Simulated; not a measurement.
# Quasiparticle gap of WSi2N4/WSi2N4 (MoSi2N4 type bilayer), part 2 of 3

Wanted: the gap of WSi2N4/WSi2N4 (MoSi2N4 type bilayer) with a many-body correction, and the time that it takes.

PBEsol, then G0W0 on it, plane waves, PAW. Known limits of the many-body steps: finite bands, screening cutoff and k mesh; no spin-orbit coupling in G0W0.

So far. Step 2 (Relaxation): The program's warnings for this run: band table not solved further.

### Step 3. Bands along the symmetry lines

Levels along a band path and on the mesh show where this functional puts the band edges.

This step: DFT, PBEsol, plane waves, PAW; PAW set soft_1.

The cell differs from the one that the last finished run ended in (c 61.400 → 57.600 Å).

Contents of input.yaml:

```yaml
crystal:
  lattice:
    - [2.8823017228, 0.0, 0.0]
    - [-1.4411508614, 2.4961465133, 0.0]
    - [0.0, 0.0, 57.6]
  atoms:
    - { symbol: W, position: [0.0, 0.0, 0.4113375034] }
    - { symbol: "N", position: [0.3333333333, 0.6666666667, 0.4328991526] }
    - { symbol: "N", position: [0.3333333333, 0.6666666667, 0.3897601813] }
    - { symbol: Si, position: [0.3333333333, 0.6666666667, 0.4630005138] }
    - { symbol: Si, position: [0.3333333333, 0.6666666667, 0.3596381681] }
    - { symbol: "N", position: [0.6666666667, 0.3333333333, 0.4717574588] }
    - { symbol: "N", position: [0.6666666667, 0.3333333333, 0.3508165489] }
    - { symbol: W, position: [0.3333333333, 0.6666666667, 0.5886624966] }
    - { symbol: "N", position: [0.0, 0.0, 0.6102398187] }
    - { symbol: "N", position: [0.0, 0.0, 0.5671008474] }
    - { symbol: Si, position: [0.0, 0.0, 0.6403618319] }
    - { symbol: Si, position: [0.0, 0.0, 0.5369994862] }
    - { symbol: "N", position: [0.6666666667, 0.3333333333, 0.6491834511] }
    - { symbol: "N", position: [0.6666666667, 0.3333333333, 0.5282425412] }
  periodic: [true, true, false]
kpoints:
  mp_grid: { grid: [9, 9, 1] }
  band_path:
    path:
      - [0, 0, 0]
      - [0.5, 0, 0]
      - [0.3333333333333, 0.3333333333333, 0]
      - [0, 0, 0]
    npoints: 10
hamiltonian:
  xc: pbesol
  pseudopotentials: { kind: paw, paw: { folder: soft_1 }, xc_functional: pbe }
scf:
  occupations: { method: fermi_dirac, width: 0.02 }
  n_extra_bands: 8
output:
  eigenvalues: true
  forces: true
  stress: true
  write_density: true
  write_potential: true
  elf: true
  volumetric_format: npy
```

On the command line:

```sh
dft run input.yaml --threads 3 --pin off --max-ram 92160MiB --backend cuda --events-out ev --progress --plain --runs-dir out --devices 1 --max-vram 13GiB
```

Numbers of over 12 decimals in the logs are rounded to 6 here.

What it wrote:

```text
[...]
GPUs: using 1 of 1 available (devices: 1).
[...]
GPU FFT provider: cuFFT
GPU libraries: cuBLAS 13.8.2, cuFFT 12.4.0, cuSOLVER 12.3.4
Crystal: 14 atoms, lattice volume = 414.412 Å³
Basis set: ecut = 420 eV, 8101 PW (Γ), exchange–correlation on 40×40×800 points (8 copies of the dense FFT grid, shifted against one another)
Bands: 50, of which v1, the nominal top of the filled ones, is band 42 counted from 1 (41 counted from 0)
Symmetry: 12 space group operations
[...]
k-points: 12 of 81
[...]
GPU buffer pool allocated for 160000 grid points (all kernels)
[...]
SCF iter   1: F=—  HF=-26058.092773 eV  |F-HF|=—  |Δ(HF+E_count)|=         —  Δρ=1.03e-1  dr2=4.74e1  ethr=3.10e-3  ⟨swp⟩=14.6  Hψ=4865  notcnv=0
[...]
SCF iter  12: F=-26044.106925 eV  HF=-26044.106925 eV  |F-HF|=4.10e-9  |Δ(HF+E_count)|=   5.00e-8  Δρ=1.66e-6  dr2=1.39e-8  ethr=1.19e-10  ⟨swp⟩=16.3  Hψ=7530  notcnv=0
SCF 1 converged in 12 iterations: F = -26044.106925 eV  dr2 = 1.39e-8
  Residual-converged pass: ⟨swp⟩=1.1  Hψ=659  notcnv=0  max |occ|·‖R‖ = 7.0e-9 eV (tolerance 1.0e-8 eV)  dr2=1.39e-8  dr2_onsite=4.88e-10  max |Δocc| = 0.0e0
[...]
NSCF: frozen V_eff on 31 k-points
WARN: The output density's exchange-correlation potential varies sharply where the density is thin. Do not read a vacuum level from v_tot or v_xc, or from such a field of the output density. On a cell that repeats whose density bears no net charge and no dipole along the vacuum's axis use v_es (v_loc + v_h of the components); under efield.dipole_correction with no amplitude use v_es + v_field, which holds any externa [...]
SCF converged after 12 iterations
Free energy (F): -26044.106925 eV
[...]
Internal energy: -26044.106925 eV  (E = F + TS)
E sigma→0 (E₀):  -26044.106925 eV
Fermi energy:    -4.127058 eV
[...]
--- Forces (eV/Å), atoms counted from 1 ---
  atom   1  W      0.00000000     0.00000000    -0.02594879
  atom   2  N      0.00000000    -0.00000000     0.01173699
  atom   3  N      0.00000000    -0.00000000    -0.02200115
  atom   4  Si     0.00000000    -0.00000000     0.00625518
  atom   5  Si     0.00000000    -0.00000000    -0.08606519
  atom   6  N      0.00000000     0.00000000     0.00598651
  atom   7  N      0.00000000     0.00000000    -0.03766811
  atom   8  W     -0.00000000    -0.00000000     0.02594879
  atom   9  N     -0.00000000     0.00000000     0.02200115
  atom  10  N      0.00000000     0.00000000    -0.01173699
  atom  11  Si     0.00000000     0.00000000     0.08606519
  atom  12  Si    -0.00000000     0.00000000    -0.00625518
  atom  13  N      0.00000000    -0.00000000     0.03766811
  atom  14  N     -0.00000000    -0.00000000    -0.00598651
  max |Σ_I F_I| component: 4.63e-17 eV/Å
--- 2D stress c σ (N/m, compression-positive) ---
        7.231407      -0.000000       0.000000
       -0.000000       7.231407       0.000000
        0.000000       0.000000       0.000000
  P = ½ c Tr σ = 7.2314 N/m
--- Band table (eV; the first three rows and the last of 12) ---
  k-point 0: bands = [... 38 lower, -8.0370, -7.6761, -5.2124, -5.1405, -2.2194, -2.2194, -2.2193, -2.2193, ... 4 higher]
  k-point 1: bands = [... 38 lower, -7.7732, -7.5678, -5.4901, -5.4603, -2.4612, -2.3780, -2.2165, -2.2160, ... 4 higher]
  k-point 2: bands = [... 38 lower, -7.9016, -7.6517, -6.3021, -6.2921, -2.2887, -2.2094, -2.1174, -2.1166, ... 4 higher]
  k-point 11: bands = [... 38 lower, -7.8306, -7.6055, -5.5413, -5.5130, -3.0863, -3.0863, -0.4147, -0.4147, ... 4 higher]
```

The job ended after 13 s (1 × NVIDIA H100 80GB HBM3 (shared by 6 runs) with 3 threads of AMD EPYC 7R13 (Zen 3), shared host; peak memory 1.1 GiB).

In the SCF lines HF is the Harris–Foulkes energy and dr2 the Hartree energy of the density residual, in eV; the loop may stop once dr2 is under the threshold and the program's other checks hold. Hψ counts applications of the Hamiltonian.

This step gave:

| Property | Result |
| --- | --- |
| filled bands | 42 |
| gap | 2.054 eV |
| valence top at | Γ |
| conduction bottom at | K |
| least direct gap | 2.427 eV |
| cell height | 57.60 Å |
| thickness between outer atoms | 17.19 Å |
| ionisation potential (top face) | 5.140 eV |
| electron affinity (top face) | 3.086 eV |

Over mesh and path the gap is 2.054 eV, from k = Γ to k = (0.333, 0.333, 0.000). The least direct gap found is 2.427 eV, at k = (0.333, 0.333, 0.000). The program's warnings for this run: xc potential rough in thin density.

Electronic bands along the path, in eV, zero at the top of the highest nominally filled band:

| point | band 39 | band 40 | band 41 | band 42 | band 43 | band 44 | band 45 | band 46 |
| --- | --- | --- | --- | --- | --- | --- | --- | --- |
| Γ | -2.90 | -2.54 | -0.07 | 0.00 | 2.92 | 2.92 | 2.92 | 2.92 |
| halfway | -2.77 | -2.50 | -1.34 | -1.32 | 2.92 | 2.99 | 3.09 | 3.09 |
| M | -2.42 | -2.17 | -1.39 | -1.34 | 2.06 | 2.11 | 2.59 | 2.63 |
| halfway | -2.54 | -2.32 | -0.92 | -0.88 | 3.03 | 3.03 | 3.40 | 3.53 |
| K | -2.69 | -2.46 | -0.40 | -0.37 | 2.05 | 2.05 | 4.73 | 4.73 |
| halfway | -2.77 | -2.59 | -1.50 | -1.49 | 2.91 | 2.98 | 3.49 | 3.50 |
| Γ | -2.90 | -2.54 | -0.07 | 0.00 | 2.92 | 2.92 | 2.92 | 2.92 |

Valence density in the ca plane at fractional y = 0.667, with atoms of N and Si and W within 0.2 Å of it. It is the smooth field of the valence electrons, not physical close to the nuclei.

Values in e/Å³, 5 rows by 16 columns, each cell a mean:
```
0.1 0.5 0.4 0.0 0.2 0.9 0.3 0.5 0.4 0.5 0.4 0.5 0.7 0.1 0.0 0.0
0.3 0.5 0.4 0.0 0.2 0.6 0.3 0.4 0.8 0.6 0.3 0.4 0.5 0.1 0.0 0.0
1.3 0.3 0.2 0.0 0.1 0.2 0.1 0.3 3.9 2.2 0.2 0.1 0.1 0.0 0.0 0.0
1.7 0.2 0.2 0.0 0.0 0.1 0.1 0.4 4.6 2.7 0.1 0.1 0.1 0.0 0.0 0.0
0.5 0.4 0.3 0.0 0.1 0.4 0.2 0.4 1.6 0.9 0.2 0.3 0.3 0.0 0.0 0.0
```
Columns run along c (16.0 Å, from fractional 0.44 to 0.72 of the cell), rows up along a (2.9 Å). Atoms in or near the plane, at fractional coordinates: Si at (0.46, 0.33), W at (0.59, 0.33).

Electrostatic potential energy in the ca plane at fractional y = 0.667, with atoms of N and Si and W within 0.2 Å of it. With pseudopotentials it is smooth inside the atoms' cores, unlike the true potential.

Values in eV, 5 rows by 16 columns, each cell a mean:
```
  0   0   0   0   0   0   0  -5  -8  -3 -11 -29  -7  -4  -8  -3
  0   0   0   0   0   0  -1  -7 -16  -6 -10 -21  -8  -7 -16  -4
  0   0   0   0   0   0  -1 -18 -37 -25 -30 -10 -35 -25 -37 -10
  0   0   0   0   0   0  -1 -21 -31 -31 -35  -9 -41 -31 -31 -13
  0   0   0   0   0   0  -1  -9 -26 -10 -14 -15 -14 -11 -26  -6
```
Columns run along c (16.0 Å, from fractional 0.22 to 0.49 of the cell; values clipped at the 3rd and 97th percentile), rows up along a (2.9 Å). Atoms in or near the plane, at fractional coordinates: N at (0.43, 0.33), N at (0.39, 0.33), Si at (0.46, 0.33), Si at (0.36, 0.33).

### Step 4. G0W0 on the 9×9×1 mesh

G0W0 replaces the xc potential by a self-energy built once from the orbitals of the start. Levels are corrected in the window of bands that the input names, at points of the mesh.

This step: G0W0 on PBEsol, plane waves, PAW; PAW set soft_1.

input.yaml, as its differences from that of step 3:

```diff
@@ -23,9 +23,2 @@
   mp_grid: { grid: [9, 9, 1] }
-  band_path:
-    path:
-      - [0, 0, 0]
-      - [0.5, 0, 0]
-      - [0.3333333333333, 0.3333333333333, 0]
-      - [0, 0, 0]
-    npoints: 10
 hamiltonian:
@@ -34,11 +27,9 @@
 scf:
-  occupations: { method: fermi_dirac, width: 0.02 }
-  n_extra_bands: 8
-output:
-  eigenvalues: true
-  forces: true
-  stress: true
-  write_density: true
-  write_potential: true
-  elf: true
-  volumetric_format: npy
+  occupations: { method: fixed }
+  convergence: { dr2_threshold: 1.0e-10 }
+gw:
+  n_empty_bands: 611
+  ecut_chi: 75.0
+  qp_bands: [v4, c4]
+  qp_kpoints: band_edges
+  screening: { model: contour_deformation }
```

What it wrote:

```text
GPUs: using 1 of 1 available (devices: 1).
[...]
GPU FFT provider: cuFFT
GPU libraries: cuBLAS 13.8.2, cuFFT 12.4.0, cuSOLVER 12.3.4
Crystal: 14 atoms, lattice volume = 414.412 Å³
Basis set: ecut = 420 eV, 8101 PW (Γ)
Bands: 56, of which v1, the nominal top of the filled ones, is band 42 counted from 1 (41 counted from 0)
Symmetry: 12 space group operations
[...]
k-points: 12 of 81
[...]
GPU buffer pool allocated for 160000 grid points (all kernels)
[...]
SCF iter   1: F=—  HF=-26058.086849 eV  |F-HF|=—  |Δ(HF+E_count)|=         —  Δρ=1.03e-1  dr2=4.74e1  ethr=3.10e-3  ⟨swp⟩=7.8  Hψ=3978  notcnv=0  defer=136
[...]
SCF iter  14: F=-26044.106886 eV  HF=-26044.106886 eV  |F-HF|=2.87e-10  |Δ(HF+E_count)|=  7.82e-10  Δρ=1.32e-7  dr2=8.53e-11  ethr=1.00e-12  ⟨swp⟩=25.8  Hψ=6464  notcnv=0
SCF 1 converged in 14 iterations: F = -26044.106886 eV  dr2 = 8.53e-11
[...]
the band table was solved once the SCF had ended and its energy, with any forces and stress, was formed, with the checks that follow a solve (4202 applications of the Hamiltonian). They found nothing against the state; the energy, forces and stress were not computed again (output.eigenvalues in the input reference)
[...]
G₀W₀ screening: q 1/12
[... further progress lines ...]
[...]
SCF converged after 14 iterations
Free energy (F): -26044.106886 eV
[...]
Internal energy: -26044.106886 eV  (E = F + TS)
E sigma→0 (E₀):  -26044.106886 eV
Fermi energy:    -5.140444 eV
[...]
--- Band table (eV; the first three rows and the last of 12) ---
  k-point 0: bands = [... 38 lower, -8.0368, -7.6760, -5.2123, -5.1404, -2.2193, -2.2193, -2.2192, -2.2192, ... 10 higher]
  k-point 1: bands = [... 38 lower, -7.7731, -7.5677, -5.4900, -5.4602, -2.4611, -2.3779, -2.2164, -2.2159, ... 10 higher]
  k-point 2: bands = [... 38 lower, -7.9015, -7.6515, -6.3020, -6.2920, -2.2886, -2.2093, -2.1173, -2.1165, ... 10 higher]
  k-point 11: bands = [... 38 lower, -7.8305, -7.6053, -5.5412, -5.5129, -3.0862, -3.0862, -0.4146, -0.4146, ... 10 higher]
  ° read free of the cell's end (the report's vacuum.weakly_bound_levels)
--- G₀W₀: contour deformation, 6 samples at zero and on the imaginary axis and 2 off it, 81 q-points, 611 empty bands' worth ---
  eigenvalues of the whole cell's RPA ε∞ on this k-mesh (on a slab, of 1 + 4πα/V) = 1.2639, 3.4913, 3.4913; static W/v taken at q = 0 is 0.415574
  bands read: the sum over 653 bands ends inside a degenerate multiplet in 1 slot, whose members it reads at an even weight; the widest, k=11: bands 653 to 654 (counted from 1) at 1/2 each
  gw.qp_kpoints: band_edges: 9 of 12 stored k-points solved, in 1 pass; an edge of the gap read off the rows below is read off those points alone
    valence top: of the k-points left out ik 7 came nearest to being solved in a further pass, in band 42 (counted from 1, as in the quasiparticle table): it holds the edge there only if its correction is more favourable than any solved in that band by at least 1.318 eV; those differ by 0.215 eV
    conduction bottom: of the k-points left out ik 6 came nearest to being solved in a further pass, in band 43 (counted from 1, as in the quasiparticle table): it holds the edge there only if its correction is more favourable than any solved in that band by at least 0.891 eV; those differ by 0.134 eV
    ik  band        ε_KS         Σx   Σc(E_QP)       V_xc       Z   E_QP_lin       E_QP  E_QP is
     0    39     -8.0368   -21.1694     3.5152   -17.1997  0.7694    -8.4949    -8.4914  root
     0    40     -7.6760   -21.5274     3.5143   -17.5976  0.7711    -8.0941    -8.0915  root
     0    41     -5.2123   -20.5922     1.0482   -19.5709  0.7813    -5.1854    -5.1854  root
     0    42     -5.1404   -20.7548     1.0926   -19.6987  0.7813    -5.1039    -5.1038  root
     0    43     -2.2192   -15.1966    -3.7943   -19.9934  0.7748    -1.2005    -1.2167  root
     0    44     -2.2192   -15.1966    -3.7943   -19.9934  0.7748    -1.2005    -1.2167  root
     0    45     -2.2192   -15.1966    -3.7943   -19.9934  0.7748    -1.2005    -1.2167  root
     0    46     -2.2192   -15.1966    -3.7943   -19.9934  0.7748    -1.2005    -1.2167  root
     1    39     -7.7731   -21.8196     3.4653   -18.0415  0.7697    -8.0872    -8.0858  root
     1    40     -7.5677   -21.8322     3.5118   -17.9631  0.7714    -7.9269    -7.9250  root
     1    41     -5.4900   -20.7586     1.2877   -19.4700  0.7788    -5.4909    -5.4909  root
     1    42     -5.4602   -20.7967     1.3023   -19.4966  0.7790    -5.4580    -5.4580  root
     1    43     -2.4611   -14.0250    -3.8168   -18.7917  0.7850    -1.4980    -1.5113  root
     1    44     -2.3779   -14.3566    -3.8048   -19.1333  0.7823    -1.3918    -1.4062  root
     1    45     -2.2164   -15.3154    -3.8365   -20.1483  0.7753    -1.2040    -1.2200  root
     1    46     -2.2159   -15.3165    -3.8365   -20.1495  0.7753    -1.2035    -1.2195  root
     2    39     -7.9015   -21.4809     3.5327   -17.5358  0.7680    -8.3165    -8.3139  root
     2    40     -7.6515   -21.6763     3.5174   -17.7502  0.7697    -8.0627    -8.0602  root
     2    41     -6.3020   -20.3674     1.5558   -18.7449  0.7738    -6.3687    -6.3687  root
     2    42     -6.2920   -20.3930     1.5647   -18.7615  0.7738    -6.3589    -6.3588  root
     2    43     -2.2886   -14.1066    -3.9007   -18.9499  0.7840    -1.3322    -1.3460  root
     2    44     -2.2093   -14.3768    -3.8906   -19.2316  0.7817    -1.2303    -1.2453  root
     2    45     -2.1173   -15.6425    -4.0228   -20.6509  0.7760    -1.1157    -1.1318  root
     2    46     -2.1165   -15.6451    -4.0228   -20.6537  0.7759    -1.1147    -1.1308  root
     3    39     -7.8153   -21.2827     3.5358   -17.2476  0.7675    -8.3185    -8.3145  root
     3    40     -7.5397   -21.5544     3.5092   -17.5808  0.7695    -8.0074    -8.0041  root
     3    41     -6.7019   -20.0605     1.7478   -18.1754  0.7732    -6.8394    -6.8391  root
     3    42     -6.6501   -20.2105     1.8165   -18.2513  0.7736    -6.7931    -6.7929  root
     3    43     -2.1842    -9.2611    -4.3203   -14.5468  0.8047    -1.2054    -1.2188  root
     3    44     -2.1640    -9.1375    -4.3499   -14.4582  0.8043    -1.1794    -1.1932  root
     3    45     -2.0926   -11.8283    -4.2148   -17.0162  0.7910    -1.1043    -1.1196  root
     3    46     -2.0661   -11.9427    -4.2129   -17.1247  0.7905    -1.0819    -1.0971  root
     4    39     -7.6013   -21.3984     3.5722   -17.2934  0.7683    -8.1388    -8.1342  root
     4    40     -7.3419   -21.6477     3.5452   -17.6121  0.7703    -7.8359    -7.8323  root
     4    41     -6.5597   -20.0377     1.7653   -18.1182  0.7778    -6.7142    -6.7139  root
     4    42     -6.5094   -20.1868     1.8419   -18.1858  0.7779    -6.6689    -6.6685  root
     4    43     -2.9631    -8.2710    -4.1924   -13.3509  0.8121    -2.0654    -2.0757  root
     4    44     -2.9168    -8.4285    -4.2046   -13.5449  0.8110    -1.9939    -2.0049  root
     4    45     -2.4444    -8.1805    -4.2937   -13.4443  0.8085    -1.4611    -1.4743  root
     4    46     -2.4135    -8.3950    -4.3145   -13.6944  0.8079    -1.4150    -1.4287  root
[...]
10    43     -2.4314   -16.9296    -3.6868   -21.5298  0.7765    -1.5052    -1.5180  root
    10    44     -2.4277   -16.9443    -3.6846   -21.5437  0.7764    -1.5001    -1.5130  root
    10    45     -1.0350    -8.8826    -4.5647   -14.4049  0.7964    -0.0612    -0.0774  root
    10    46     -0.8650    -9.5280    -4.6388   -15.2129  0.7880     0.2026     0.1811  root
    11    39     -7.8305   -21.1748     3.4362   -17.1052  0.7665    -8.4707    -8.4638  root
    11    40     -7.6053   -21.3429     3.3891   -17.3987  0.7704    -8.1652    -8.1605  root
    11    41     -5.5412   -20.7022     1.0974   -19.6599  0.7818    -5.4861    -5.4861  root
    11    42     -5.5129   -20.7929     1.1437   -19.7051  0.7816    -5.4571    -5.4571  root
    11    43     -3.0862   -16.7192    -3.3206   -20.9084  0.7832    -2.2083    -2.2176  root
    11    44     -3.0862   -16.7192    -3.3206   -20.9084  0.7832    -2.2083    -2.2176  root
    11    45     -0.4146   -14.0496    -4.9320   -19.9505  0.7656     0.5789     0.5543  root
    11    46     -0.4146   -14.0496    -4.9320   -19.9505  0.7656     0.5789     0.5543  root
```

Wall time 3.6 min (1 × NVIDIA H100 80GB HBM3 (shared by 6 runs) with 3 threads); peak memory 3.2 GiB; 6.6 min of CPU time.

Numbers from this step:

| Quantity | Value |
| --- | --- |
| bands summed | 653 |
| plane waves in the screening matrix | 573 |
| q-points in the mesh | 81 |
| G0W0 gap over the corrected points | 2.886 eV |
| k of the valence top | 0, 0, 0 |
| k of the conduction bottom | 0.3333, 0.3333, 0 |
| starting gap on the mesh | 2.054 eV |
| Z at the valence top | 0.7813 |
| Z at the conduction bottom | 0.7832 |
| least direct G0W0 gap over the corrected points | 3.239 eV |

Over 9 of 12 irreducible mesh points the G0W0 gap is 2.886 eV, from k = Γ to k = (0.333, 0.333, 0.000). The PBEsol gap of this run on the mesh is 2.054 eV. The two states that bound the G0W0 gap lie that far apart at the start, so the correction of the gap is 2.886 − 2.054 = +0.832 eV.

Labels follow the order of the start: v1 is the top filled band, c1 the lowest empty one; levels that stay degenerate share a row, the window can cut a multiplet, doubted levels are not marked in this list, bands outside the window were not corrected, and the list may be a part of the corrected levels. The levels before and after the correction (eV, zero at the valence-band top of each column):

|  | conduction bottom | valence top |
| --- | --- | --- |
| Kohn-Sham | 2.05 | 0.00 |
| G0W0 | 2.89 | 0.00 |

|  | level | occupation | energy (eV) |
| --- | --- | --- | --- |
| Kohn-Sham | Γ v3 | 2 | -2.536 |
| Kohn-Sham | Γ v2 | 2 | -0.072 |
| Kohn-Sham | Γ v1 | 2 | 0.000 |
| Kohn-Sham | Γ c1-c3 | 0 | 2.921 |
| Kohn-Sham | (0.333 0.333 0) v3 | 2 | -2.465 |
| Kohn-Sham | (0.333 0.333 0) v2 | 2 | -0.401 |
| Kohn-Sham | (0.333 0.333 0) v1 | 2 | -0.372 |
| Kohn-Sham | (0.333 0.333 0) c1-c2 | 0 | 2.054 |
| Kohn-Sham | (0.333 0.333 0) c3 | 0 | 4.726 |
| G0W0 | Γ v3 | 2 | -2.988 |
| G0W0 | Γ v2 | 2 | -0.082 |
| G0W0 | Γ v1 | 2 | 0.000 |
| G0W0 | Γ c1-c3 | 0 | 3.887 |
| G0W0 | (0.333 0.333 0) v3 | 2 | -3.057 |
| G0W0 | (0.333 0.333 0) v2 | 2 | -0.382 |
| G0W0 | (0.333 0.333 0) v1 | 2 | -0.353 |
| G0W0 | (0.333 0.333 0) c1-c2 | 0 | 2.886 |
| G0W0 | (0.333 0.333 0) c3 | 0 | 5.658 |

The parts of the quasiparticle energy for the two states that bound the G0W0 gap, in eV on the run's own scale (QP = start + Σx + Σc − Vxc, with Σc at the quasiparticle energy):

| edge | k | band | start | Σx | Σc | Vxc | Z | QP |
| --- | --- | --- | --- | --- | --- | --- | --- | --- |
| valence top | Γ | 42 | −5.140 | −20.755 | 1.093 | −19.699 | 0.781 | −5.104 |
| conduction bottom | (0.333, 0.333, 0.000) | 43 | −3.086 | −16.719 | −3.321 | −20.908 | 0.783 | −2.218 |

(Part 2 of 3 ends here.)

[Paths, hosts, dates, memory and timing lines, banners, echoed tables and standing remarks are left out of the program output.]

[Logs are printed without paths, hosts, clocks, repeated set-up lines and the standing remarks that a program may print on its own settings, such as how far it seeks lower states.]

[Runs of the session that timed out or met a known fault of the program may be left out.]

[Cells called generated may have been cut or substituted from an entry of the Crystallography Open Database or the Materials Project.]

[Hosts, paths, dates, database ids (printed as entryN), source tags and the programs' standing remarks are cut or masked in the printed files.]
